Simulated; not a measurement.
# Calculated records

```json
{"subject": "Ti2NCl2 MXene monolayer in a perpendicular field", "lattice_ang": [[3.2003, -0.0, 0.0], [-1.6001, 2.7715, 0.0], [0.0, 0.0, 23.3914]], "atoms": [["Cl", 0.3333, 0.6667, 0.3848], ["Ti", 0.6667, 0.3333, 0.4566], ["N", 1.0, 1.0, 0.5], ["Ti", 0.3333, 0.6667, 0.5434], ["Cl", 0.6667, 0.3333, 0.6152]], "method": "plane-wave DFT, PBE-D3(BJ), built-in PAW (set soft_1); PAW set soft_1 (and 1 further level or step)", "program": "unnamed code", "settings_of_one_run": "cutoff 420 eV, 18×18×1 k-mesh, smearing width 0.02585 eV, 1 layers, stack Ti2NCl2 MXene monolayer, PAW set soft 1", "cost": "4 runs, 5.6 min in all on 2 threads of Arm Neoverse N1, shared host (the runs of this entry)", "notes": "The program’s warnings: xc potential rough in thin density. The first relaxation ran with spin and lost its moment, and the later runs have none; other magnetic states were not tried. The MXene’s terminations sit over the metal atoms of its far layer; the site over carbon or nitrogen, which some compounds prefer, was not run.", "results": {"gap_without_field": "none", "work_function_upper_face": "4.28 eV", "equivalent_conductor_thickness_atoms_held": "6.78 Å"}}
```

[Logs are printed without paths, hosts, clocks, repeated set-up lines and the standing remarks that a program may print on its own settings, such as how far it seeks lower states.]

[Hosts, paths, dates, database ids (printed as entryN), source tags and the programs' standing remarks are cut or masked in the printed files.]

[Maps of the electrostatic potential energy from the program leave out the sawtooth potential of an applied field or a dipole correction, so their vacuum need not be flat; planar profiles and work functions include it.]
